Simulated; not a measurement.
Consider ZrSe2 (1H sheet).

The cell holds 3 atoms: 1 Zr and 2 Se. Its edges and angles: a = 3.644 Å, b = 3.644 Å, c = 30.630 Å, α = 90.0°, β = 90.0°, γ = 120.0°. Vacuum lies along c.

```
Zr Se
1.0
    -3.15597    1.82210    0.00000
     0.00000   -3.64420    0.00000
     0.00000    0.00000   30.62976
Zr Se
1 2
Direct
  0.00000 0.00000 0.31135
  0.33333 0.66667 0.36626
  0.33333 0.66667 0.25645
```

The structure was relaxed with PBEsol. The structure was generated from a model, not taken from a measurement. The runs that relaxed it are not among those shown. The program's search for lower electronic states was switched off, so nothing shows that the state found is the lowest. PAW set soft_2, made with PBE.

A constrained-RPA run (non-magnetic PBEsol; Zr d, bands c1 to c5, 6×6×1 mesh, medium accuracy) builds 5 functions on bands 4.7 eV wide, with 0.0 electrons in the window. The bare on-site interaction is 8.5 eV and the bare J 0.28 eV.

**Question.** What U and J survive the screening?

On the Zr d shell, U = 2.03 eV (24 % of the bare value), U′ = 1.64 eV, J = 0.19 eV.

The parent state is non-magnetic and the interaction static (zero frequency); U depends on the window and the orbitals, so it belongs to this model alone.

Run time: 8.5 min on 4 threads of Arm Neoverse V1, shared host (SCF and constrained RPA, PBEsol, ZrSe2, 3 atoms, k-mesh 6×6×1, cutoff 420 eV, screening k-mesh 6×6×1).

[Paths, hosts, dates, memory and timing lines, banners, echoed tables and standing remarks are left out of the program output.]

[Logs are printed without paths, hosts, clocks, repeated set-up lines and the standing remarks that a program may print on its own settings, such as how far it seeks lower states.]

[Runs of the session that timed out or met a known fault of the program may be left out.]

[Hosts, paths, dates, database ids (printed as entryN), source tags and the programs' standing remarks are cut or masked in the printed files.]
